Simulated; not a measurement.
Entries from a set of simulations; values are calculated unless marked as measured.

1T-ZrS2 monolayer in a perpendicular field. The cell holds 3 atoms: 2 S and 1 Zr. Cell: a = 3.686 Å, b = 3.686 Å, c = 20.874 Å, α = 90.0°, β = 90.0°, γ = 120.0°. Vacuum lies along c. The calculation used plane-wave DFT, r2SCAN-D4, built-in PAW (set soft_1); PAW set soft_1 (and 4 further levels or steps), with cutoff 500 eV, 18×18×1 k-mesh, smearing width 0.02585 eV, 1 layers, stack 1T-ZrS2 monolayer, PAW set soft 1 in one of its runs. The gap without field is 1.56 eV, the ionisation energy, upper face is 6.80 eV and the electron affinity, upper face is 5.24 eV. The equivalent conductor thickness, atoms held is 4.63 Å. The equivalent conductor thickness, atoms relaxed is 4.81 Å. It took 10 runs, 3.5 min in all on 4 threads of Arm Neoverse V2, shared host (the runs of this entry). The induced dipole equals that of a perfect conductor 4.63 Å thick, while the outer atoms lie 2.87 Å apart; an out-of-plane ε follows only once a thickness t is chosen, by 1 − 1/ε = 4.63 Å / t. The gap stays within 0.01 eV of 1.56 eV over the fields run, up to 0.5 V/Å in size. The program's warnings: xc potential rough in thin density. Semilocal functionals give gaps that are too small, and excitons are not included. Spin-orbit coupling is left out.

[Hosts, paths, dates, database ids (printed as entryN), source tags and the programs' standing remarks are cut or masked in the printed files.]

[Maps of the electrostatic potential energy from the program leave out the sawtooth potential of an applied field or a dipole correction, so their vacuum need not be flat; planar profiles and work functions include it.]
